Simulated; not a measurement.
Consider Al(100).

The structure is that after relaxation.

The cell holds 4 atoms: 4 Al. Cell: a = 2.864 Å, b = 2.864 Å, c = 24.075 Å, α = 90.0°, β = 90.0°, γ = 90.0°. Vacuum lies along c.

```xyz
4
Lattice="2.8638 0.0000 0.0000 0.0000 2.8638 0.0000 0.0000 0.0000 24.0750" Properties=species:S:1:pos:R:3
Al    1.4319    1.4319    9.0000
Al    0.0000    0.0000   11.0250
Al    1.4319    1.4319   13.0343
Al    0.0000    0.0000   15.0859
```

Computed with an electronic-structure code: plane-wave DFT, PBE, built-in PAW. Run with cutoff 420 eV, 12×12×1 k-mesh, smearing width 0.1 eV, metal Al, face 100, adsorbate Cl, site hollow, 4 layers, coverage 0, PAW set soft 2. Values taken over the cell's volume include its vacuum.

Running mean over 2.025 Å of the planar mean; the ramp of the sawtooth is left out.

**Question.** What does the calculation give for the electron's electrostatic potential energy less the Fermi level against z?

In the vacuum the potential turns flat, and its height over the Fermi level, 4.30 eV, is the work function of the face beside that plateau.

Table of electron's electrostatic potential energy less the Fermi level by z:

z (Å), electron's electrostatic potential energy less the Fermi level (eV) and a bar from the least value:
```
        3       4.30 ##############################
        4       4.30 ##############################
        5       4.30 ##############################
        6       4.23 ##############################
        7       3.50 ###########################
        8      -0.52 ##############
        9      -4.18 #
       10      -4.56 
       11      -4.58 
       12      -4.62 
       13      -4.56 
       14      -4.45 #
       15      -4.25 #
       16      -0.94 ############
       17       3.30 ###########################
       18       4.21 ##############################
       19       4.29 ##############################
       20       4.29 ##############################
       21       4.29 ##############################
```

Measured cost of this study's runs, whether or not they are used above (PBE, cutoff 420 eV), all on 2 threads of Arm Neoverse V1, shared host:

| run | formula | atoms | k-mesh | wall time |
| --- | --- | --- | --- | --- |
| relaxation of atoms | Al | 4 | 12×12×1 | 6.9 s |
| relaxation of atoms | Al36Cl | 37 | 4×4×1 | 5.8 min |
| relaxation of atoms and DOS | Al16Cl | 17 | 6×6×1 | 1.9 min |
| relaxation of atoms and DOS | Al8Cl | 18 | 6×6×1 | 2 min |
| relaxation of atoms | Al4Cl | 5 | 12×12×1 | 22 s |

[Logs are printed without paths, hosts, clocks, repeated set-up lines and the standing remarks that a program may print on its own settings, such as how far it seeks lower states.]

[Hosts, paths, dates, database ids (printed as entryN), source tags and the programs' standing remarks are cut or masked in the printed files.]

[Maps of the electrostatic potential energy from the program leave out the sawtooth potential of an applied field or a dipole correction, so their vacuum need not be flat; planar profiles and work functions include it.]
